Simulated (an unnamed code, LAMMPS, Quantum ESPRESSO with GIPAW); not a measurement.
# P4AlCa4F11O10: from melt to NMR spectrum

Which local units give which NMR lines? A small periodic model is made and every site computed. The system is a fluorophosphate glass of 30 atoms, P4AlCa4F11O10.

Report form: the programs' logs are mostly left out.

### 1. Melt and quench

A disordered network takes many picoseconds of dynamics to form, which is cheap only with a classical potential.

2 P2O5, 1 AlF3 and 4 CaF2 are placed at random in a cube, melted at 2600 K and cooled at 100 K/ps under a pair potential with partial charges, then annealed from 600 K and put through a short minimisation. The parameters are a working set for making starting structures, not a validated force field for this composition.

File glass.data:

```
glass

30 atoms
5 atom types

0 7.4410 xlo xhi
0 7.4410 ylo yhi
0 7.4410 zlo zhi

Masses

1 30.974 # P
2 26.982 # Al
3 40.078 # Ca
4 18.998 # F
5 15.999 # O

Atoms # charge

1 1 3.0000 7.0221 2.3861 1.2525
2 1 3.0000 5.8513 1.3124 5.0000
3 1 3.0000 3.6429 4.7812 6.0293
4 1 3.0000 2.2808 5.5665 3.9986
5 2 1.8000 0.5200 1.9724 3.5746
6 3 1.2000 6.2824 6.0140 5.7337
7 3 1.2000 3.0762 2.7805 3.7154
8 3 1.2000 5.5405 2.2698 7.0430
9 3 1.2000 4.7361 6.0920 1.4919
10 4 -0.6000 4.5087 4.6106 3.7849
11 4 -0.6000 3.0471 0.4819 4.4538
12 4 -0.6000 6.4622 4.0507 7.0370
13 4 -0.6000 4.5616 1.2171 2.6939
14 4 -0.6000 6.0121 2.9881 2.9323
15 4 -0.6000 1.8819 1.8373 1.4144
16 4 -0.6000 5.9561 0.1242 1.9718
17 4 -0.6000 6.0971 4.7094 1.6938
18 4 -0.6000 3.1899 3.5851 1.7776
19 4 -0.6000 3.8832 7.0034 6.6442
20 4 -0.6000 3.0529 5.5434 1.2796
21 5 -1.2000 7.3969 6.1880 3.8128
22 5 -1.2000 1.1916 6.2739 0.3454
23 5 -1.2000 0.8603 4.2573 3.5291
24 5 -1.2000 6.0068 3.4888 4.8209
[... 3 lines left out ...]
28 5 -1.2000 1.8182 2.6747 6.5979
29 5 -1.2000 0.9583 0.6512 7.1501
30 5 -1.2000 3.2989 6.9608 2.3677
```

File in.glass:

```
units metal
atom_style charge
boundary p p p
read_data glass.data
pair_style hybrid/overlay coul/dsf 0.25 8.0 pedone 5.5
pair_coeff * * coul/dsf
pair_coeff 1 1 pedone 0 1 1 20 # P-P
pair_coeff 1 2 pedone 0 1 1 20 # P-Al
pair_coeff 1 3 pedone 0 1 1 20 # P-Ca
pair_coeff 1 4 pedone 0.665061 2.585833 1.72079 1 # P-F
pair_coeff 1 5 pedone 0.831326 2.585833 1.80079 1 # P-O
pair_coeff 2 2 pedone 0 1 1 20 # Al-Al
pair_coeff 2 3 pedone 0 1 1 20 # Al-Ca
pair_coeff 2 4 pedone 0.289265 1.900442 2.084818 0.9 # Al-F
pair_coeff 2 5 pedone 0.361581 1.900442 2.164818 0.9 # Al-O
pair_coeff 3 3 pedone 0 1 1 20 # Ca-Ca
pair_coeff 3 4 pedone 0.0241688 2.241334 2.843245 5 # Ca-F
pair_coeff 3 5 pedone 0.030211 2.241334 2.923245 5 # Ca-O
pair_coeff 4 4 pedone 0.042395 1.379316 3.404836 22 # F-F
pair_coeff 4 5 pedone 0.042395 1.379316 3.51014 22 # F-O
pair_coeff 5 5 pedone 0.042395 1.379316 3.618701 22 # O-O
neigh_modify every 1 delay 0 check yes one 4000
minimize 1e-6 1e-6 300 3000
reset_timestep 0
timestep 0.001
velocity all create 2600 6092 mom yes rot yes
thermo_style custom step temp pe press vol density
thermo 5000
fix 1 all nvt temp 2600 2600 0.1
run 20000
unfix 1
timestep 0.002
thermo 958
dump 1 all custom 2300 quench.dump id type xs ys zs
dump_modify 1 sort id
fix 2 all nvt temp 2600 300 0.1
run 11500
unfix 2
undump 1
thermo 2500
fix 3 all npt temp 600 300 0.1 iso 1.0 1.0 1.0
run 15000
unfix 3
fix 4 all box/relax iso 0.0
minimize 1e-10 1e-8 2000 20000
write_dump all custom final.dump id type xs ys zs modify sort id
```

Started as:

```
$ lmp -in in.glass -log none -nocite
```

### 2. Relaxing the model

Shieldings move by ppm for hundredths of an ångström, so the atoms must first be relaxed by DFT. Cell and atoms are free.

This step: DFT, PBE, plane waves, PAW, scalar-relativistic, relaxation; PAW set soft_1 (unnamed code).

File input.yaml:

```yaml
crystal:
  lattice:
    - [7.4255063575, 0.0, 0.0]
    - [0.0, 7.4255063575, 0.0]
    - [0.0, 0.0, 7.4255063575]
  atoms:
    - { symbol: P, position: [0.710187, 0.663833, 0.745715] }
    - { symbol: P, position: [0.351451, 0.822049, 0.589776] }
    - { symbol: P, position: [0.179536, 0.172757, 0.738407] }
    - { symbol: P, position: [0.053504, 0.530538, 0.550398] }
    - { symbol: Al, position: [0.568066, 0.272954, 0.802959] }
    - { symbol: Ca, position: [0.596768, 0.909879, 0.121012] }
    - { symbol: Ca, position: [0.557499, 0.403294, 0.240097] }
    - { symbol: Ca, position: [0.030855, 0.227859, 0.176507] }
[... 18 atom lines left out ...]
    - { symbol: O, position: [0.268838, 0.009084, 0.630352] }
    - { symbol: O, position: [0.642609, 0.484242, 0.812523] }
    - { symbol: O, position: [0.780737, 0.782554, 0.891445] }
    - { symbol: O, position: [0.063649, 0.518693, 0.351161] }
  symmetry: { detect: false }
kpoints:
  mp_grid: { grid: [2, 2, 2] }
scf:
  occupations: { method: fermi_dirac, width: 0.05 }
hamiltonian:
  xc: pbe
  pseudopotentials: { kind: paw, paw: { folder: soft_1 } }
output:
  forces: true
  stress: true
relax:
  f_tol: 0.04
  max_steps: 100
  escape_saddle: false
  cell: { stress_tol: 0.4, fix: [] }
```

Started as:

```
$ dft run input.yaml --threads 8 --pin off --max-ram 16384MiB --backend cpu --events-out ev --progress --plain --runs-dir out
```

The job ended after 55 s (8 threads of AMD EPYC 9B45 (Zen 5), shared host; peak memory 2 GiB; 6.3 min of CPU time).

Step by step (22 of 41):

```
step  energy less that of the first step (eV)  largest force component (eV/Å)  pressure (GPa)  volume (Å³)
   1                                   0.0000                          4.1766           -1.11       409.43
   3                                  -3.0388                          1.4320            0.98       409.27
   5                                  -3.8778                          0.6679           -0.56       420.24
   7                                  -4.3628                          1.4315            0.81       412.98
   9                                  -4.7200                          1.2701            0.10       417.55
  11                                  -5.0521                          0.4901           -0.15       418.35
  12                                  -5.1382                          0.5203           -0.05       417.85
  14                                  -5.3380                          0.2536           -0.14       417.70
  16                                  -5.5454                          0.3782           -0.34       412.97
  18                                  -5.7573                          0.3112            0.11       407.94
  20                                  -5.8025                          0.2578            0.21       407.11
  22                                  -5.8714                          0.1586           -0.28       404.24
  24                                  -5.8897                          0.1104            0.07       403.08
  26                                  -5.8902                          0.0670           -0.02       403.66
 28*                                  -6.0945                          0.0400            0.69       403.47
  30                                  -6.1687                          0.1310           -0.06       410.57
  31                                  -6.1407                          1.0739            0.19       411.26
  33                                  -6.1749                          0.0568            0.03       410.72
  35                                  -6.1748                          0.0400           -0.01       411.37
  37                                  -6.2055                          0.1514            0.21       412.44
  39                                  -6.2130                          0.0664           -0.02       414.15
 41*                                  -6.2217                          0.0381           -0.01       414.39
```

Relaxation steps marked * repeat the geometry before them on a plane-wave basis chosen anew for their cell, so energy and pressure can jump there. Other such steps can lie between the rows shown. Relaxation steps 26, 31, 37 were tried and not accepted.

```csv
cell as run,before,after,change
a (Å),7.426,6.972,-6.1 %
b (Å),7.426,7.291,-1.8 %
c (Å),7.426,8.357,+12.5 %
α (°),90.00,79.20,-12.0 %
β (°),90.00,93.74,+4.2 %
γ (°),90.00,85.26,-5.3 %
volume (Å³/atom),13.65,13.81,+1.2 %
```

The atoms that moved most (Å, as changes of fractional coordinates times the final cell):

| atom | dx | dy | dz | length |
| --- | --- | --- | --- | --- |
| F19 | -0.091 | 1.747 | 0.857 | 1.948 |
| F13 | 1.285 | 0.360 | 0.900 | 1.610 |
| F15 | -0.412 | 0.043 | -1.387 | 1.448 |
| F14 | 0.107 | -0.758 | -0.830 | 1.129 |
| F11 | -0.881 | 0.034 | 0.673 | 1.109 |
| F20 | 0.024 | -0.821 | -0.715 | 1.089 |
| Ca6 | -0.046 | 0.632 | 0.595 | 0.869 |
| Ca7 | -0.583 | 0.562 | 0.170 | 0.827 |

Final coordinates:

```xyz
30
Lattice="6.9597 0.3094 -0.2638 0.3094 7.2467 0.7388 -0.2638 0.7388 8.3197" Properties=species:S:1:pos:R:3 pbc="T T T"
P     5.1167    5.4400    6.3960
P     2.2621    6.3356    5.9830
P     1.0989    1.6784    6.5620
P     0.3847    4.1744    5.0496
Al    4.1622    2.4933    6.1022
Ca    4.3574    7.4993    2.1170
Ca    3.3583    3.8342    2.3188
Ca    0.2589    1.8361    1.6888
Ca    0.3179    5.5998    1.3222
F    -0.3052    7.1061    2.8327
F     2.0347    6.5098    4.4176
F     2.4453    1.6199    2.2227
F     7.9773    4.6883    8.9842
F     4.8549    0.8641   -0.6876
F     5.0144    2.4682    1.7115
F     4.9781    1.4119    5.0785
F     3.5897    3.4430    4.6233
F     5.1383    5.3400    1.8618
F     2.5460    5.9631    1.9441
F     2.4811    6.1989    7.5741
O     1.3882    4.9618    6.0244
O     0.4124    1.2727    7.8163
O     5.9552    5.2159    4.9830
O     3.8467    6.1977    5.7063
O     0.1705    2.7878    5.8071
O     2.4545    2.2937    6.6756
O     1.1757    0.5106    5.4347
O     4.7011    4.0683    6.8837
O     5.8981    6.2780    7.3198
O     0.7552    4.0151    3.6298
```

### 3. Field gradients

Quadrupolar couplings follow from the ground-state density, with its shape near the nuclei restored by PAW, so they come from a single point.

This step: DFT, PBE, plane waves, PAW, scalar-relativistic, field gradients; PAW set soft_1, on the relaxed atoms.

File input.yaml:

```yaml
crystal:
  lattice:
    - [6.95972333, 0.3094453, -0.263819]
    - [0.3094453, 7.24671921, 0.73876144]
    - [-0.263819, 0.73876144, 8.31972271]
  atoms:
    - { symbol: P, position: [0.73438561, 0.64441478, 0.73483594] }
    - { symbol: P, position: [0.31470233, 0.79368323, 0.65863495] }
[... 22 atom lines left out ...]
    - { symbol: O, position: [0.0359446, 0.31473793, 0.67118135] }
    - { symbol: O, position: [0.37302917, 0.21957038, 0.79471713] }
    - { symbol: O, position: [0.19416864, -0.00510324, 0.65984117] }
    - { symbol: O, position: [0.68615815, 0.44960706, 0.80923377] }
    - { symbol: O, position: [0.84622181, 0.74450301, 0.84054065] }
    - { symbol: O, position: [0.10079599, 0.50956449, 0.39423512] }
  symmetry: { detect: false }
kpoints:
  mp_grid: { grid: [2, 2, 2] }
scf:
  occupations: { method: fixed }
hamiltonian:
  xc: pbe
  pseudopotentials: { kind: paw, frozen_core: stored, paw: { folder: soft_1 } }
output:
  forces: true
  stress: true
  efg: { quadrupole_moments_barn: { Al: 0.1466, Ca: -0.0408, O: -0.02558 } }
  write_density: true
  write_potential: true
  elf: true
  volumetric_format: npy
```

Wall time 3 s (8 threads); peak memory 2 GiB; 21 s of CPU time.

The largest coupling is 9.9 MHz, on O24 (bridging P-O-P).

Valence density in the ac plane at fractional y = 0.767, with atoms of P and Ca and F and O within 0.2 Å of it. It is the smooth field of the valence electrons, not physical close to the nuclei.

Values in units of 1e0 e/Å³, 12 rows by 16 columns, each cell a mean:
```
0.2 0.1 0.0 0.1 0.3 0.9 0.9 0.3 0.0 0.0 0.0 0.1 0.2 0.5 0.5 0.3
0.1 0.0 0.0 0.2 1.8 8.3 7.0 1.2 0.1 0.0 0.1 0.3 1.8 5.0 3.6 0.7
0.1 0.0 0.1 0.2 1.0 2.7 2.0 0.5 0.2 0.2 0.2 0.5 1.5 3.0 2.0 0.4
0.0 0.1 0.2 0.4 0.5 0.4 0.7 1.2 2.6 2.6 1.0 0.4 0.4 0.4 0.2 0.1
0.0 0.1 0.2 0.5 0.6 0.5 0.7 2.0 5.4 4.7 1.1 0.2 0.2 0.2 0.1 0.1
0.0 0.0 0.2 0.6 1.6 1.2 0.4 0.4 0.7 0.6 0.2 0.1 0.1 0.2 0.2 0.1
0.0 0.0 0.1 0.8 2.2 1.3 0.3 0.1 0.0 0.0 0.0 0.0 0.0 0.1 0.1 0.0
0.0 0.0 0.0 0.1 0.2 0.2 0.1 0.0 0.0 0.0 0.0 0.0 0.0 0.0 0.0 0.0
0.1 0.0 0.0 0.1 0.3 0.8 0.6 0.2 0.1 0.1 0.2 0.3 0.2 0.1 0.1 0.1
1.0 0.6 0.2 0.3 2.5 8.0 4.5 0.7 0.1 0.2 0.9 1.9 1.0 0.3 0.2 0.5
5.6 3.5 0.8 0.3 1.2 3.1 1.6 0.3 0.1 0.1 0.6 1.0 0.6 0.2 0.8 3.6
3.5 1.9 0.4 0.1 0.1 0.1 0.1 0.0 0.0 0.0 0.1 0.1 0.1 0.1 0.5 2.3
```
Columns run along a (7.0 Å), rows up along c (8.4 Å). Atoms in or near the plane, at fractional coordinates: P at (0.31, 0.66), Ca at (0.02, 0.09), F at (0.34, 0.17), F at (0.36, 0.85), O at (0.54, 0.63), O at (0.85, 0.84).

ELF in the ac plane at fractional y = 0.767, with atoms of P and Ca and F and O within 0.2 Å of it. It is the smooth field of the valence electrons, not physical close to the nuclei.

Values, 12 rows by 16 columns, each cell a mean:
```
0.18 0.11 0.02 0.11 0.39 0.55 0.56 0.42 0.13 0.01 0.03 0.19 0.46 0.58 0.44 0.24
0.33 0.02 0.04 0.40 0.78 0.69 0.73 0.74 0.26 0.02 0.15 0.57 0.78 0.68 0.79 0.77
0.20 0.02 0.04 0.19 0.56 0.73 0.64 0.31 0.16 0.24 0.25 0.51 0.75 0.72 0.77 0.66
0.02 0.08 0.25 0.38 0.22 0.18 0.40 0.62 0.66 0.72 0.65 0.36 0.42 0.41 0.27 0.11
0.02 0.10 0.25 0.37 0.29 0.20 0.47 0.74 0.61 0.68 0.68 0.20 0.18 0.30 0.28 0.11
0.03 0.03 0.13 0.42 0.66 0.64 0.25 0.28 0.67 0.72 0.31 0.06 0.36 0.64 0.59 0.24
0.01 0.02 0.26 0.69 0.80 0.77 0.43 0.05 0.06 0.08 0.02 0.04 0.19 0.26 0.15 0.04
0.02 0.01 0.05 0.19 0.27 0.20 0.08 0.03 0.01 0.01 0.03 0.04 0.02 0.01 0.02 0.03
0.03 0.01 0.02 0.15 0.40 0.56 0.57 0.36 0.06 0.08 0.31 0.45 0.32 0.09 0.04 0.06
0.54 0.45 0.12 0.42 0.78 0.69 0.77 0.60 0.10 0.25 0.67 0.77 0.70 0.30 0.08 0.35
0.81 0.84 0.46 0.23 0.69 0.75 0.73 0.43 0.06 0.26 0.65 0.72 0.58 0.17 0.48 0.83
0.83 0.78 0.35 0.04 0.14 0.19 0.14 0.05 0.01 0.06 0.18 0.19 0.09 0.04 0.39 0.77
```
Columns run along a (7.0 Å), rows up along c (8.4 Å). Atoms in or near the plane, at fractional coordinates: P at (0.31, 0.66), Ca at (0.02, 0.09), F at (0.34, 0.17), F at (0.36, 0.85), O at (0.54, 0.63), O at (0.85, 0.84).

### 4. The SCF step for GIPAW

gipaw.x reads the ground state of pw.x, so the SCF is repeated there with files that carry the core reconstruction and a tight threshold.

A patched development version of Quantum ESPRESSO. The PAW files were made with ld1.x from the pslibrary 1.0.0 recipes, with GIPAW reconstruction switched on.

File run_scf.py:

```
from ase import Atoms
from ase.calculators.espresso import Espresso, EspressoProfile

atoms = Atoms(
    ['P', 'P', 'P', 'P', 'Al', 'Ca', 'Ca', 'Ca', 'Ca', 'F', 'F', 'F', 'F', 'F', 'F', 'F', 'F', 'F', 'F', 'F', 'O', 'O', 'O', 'O', 'O', 'O', 'O', 'O', 'O', 'O'],
    cell=[
        [6.95972333, 0.30944530, -0.26381900],
        [0.30944530, 7.24671921, 0.73876144],
        [-0.26381900, 0.73876144, 8.31972271],
    ],
    scaled_positions=[
        [0.73438561, 0.64441478, 0.73483594],
        [0.31470233, 0.79368323, 0.65863495],
        [0.18110942, 0.14419261, 0.78167166],
        [0.05365184, 0.51637324, 0.56279006],
        [0.61494667, 0.24323739, 0.73136627],
        [0.58904766, 0.99082624, 0.18515610],
        [0.47054662, 0.48344868, 0.25070304],
        [0.03377264, 0.23323603, 0.18334975],
        [0.01523911, 0.76274408, 0.09167852],
        [-0.07686743, 0.95808354, 0.25296628],
        [0.27267207, 0.83925837, 0.46510491],
        [0.35320699, 0.18171632, 0.26222857],
        [1.16521831, 0.48776657, 1.07350392],
        [0.69063745, 0.09681570, -0.06934624],
        [0.71530899, 0.28938553, 0.20270552],
        [0.73451778, 0.09976627, 0.62485138],
        [0.51842519, 0.39825351, 0.53677744],
        [0.71475722, 0.68746296, 0.18540456],
        [0.33726751, 0.79071522, 0.17415970],
        [0.35541559, 0.75308502, 0.85477247],
        [0.19810124, 0.60727653, 0.67646445],
        [0.09132895, 0.07633941, 0.93560828],
        [0.84948678, 0.62534117, 0.57034439],
        [0.54265811, 0.76734394, 0.63494189],
        [0.03594460, 0.31473793, 0.67118135],
        [0.37302917, 0.21957038, 0.79471713],
        [0.19416864, -0.00510324, 0.65984117],
        [0.68615815, 0.44960706, 0.80923377],
        [0.84622181, 0.74450301, 0.84054065],
        [0.10079599, 0.50956449, 0.39423512],
    ],
    pbc=True,
)
atoms.calc = Espresso(
    profile=EspressoProfile(command='mpirun -np 8 pw.x -nk 2', pseudo_dir='./'),
    pseudopotentials={
        'P': 'P.pbe-n-kjpaw_psl.1.0.0-gipaw.UPF',
        'Al': 'Al.pbe-n-kjpaw_psl.1.0.0-gipaw.UPF',
        'Ca': 'Ca.pbe-spn-kjpaw_psl.1.0.0-gipaw.UPF',
        'F': 'F.pbe-n-kjpaw_psl.1.0.0-gipaw.UPF',
        'O': 'O.pbe-n-kjpaw_psl.1.0.0-gipaw.UPF',
    },
    input_data={
        'control': {'calculation': 'scf', 'prefix': 'x', 'outdir': './tmp/'},
        'system': {'ecutwfc': 50, 'ecutrho': 330, 'nbnd': 100, 'nosym': True},
        'electrons': {'conv_thr': 1.0e-09, 'mixing_beta': 0.7, 'electron_maxstep': 100},
    },
    kpts=(2, 2, 2),
    koffset=(1, 1, 1),
)
print('energy', atoms.get_potential_energy(), 'eV')
```

Started as:

```
$ python run_scf.py
```

[end of part 1 of 2]

[Logs are printed without paths, hosts, clocks, repeated set-up lines and the standing remarks that a program may print on its own settings, such as how far it seeks lower states.]

[Hosts, paths, dates, database ids (printed as entryN), source tags and the programs' standing remarks are cut or masked in the printed files.]

[Where a shifted k mesh is named, it is that of the shielding runs; field gradients and relaxations by the unnamed code can have run on the unshifted mesh.]

[This study's Quantum ESPRESSO runs used a patched development version (8.0dev).]
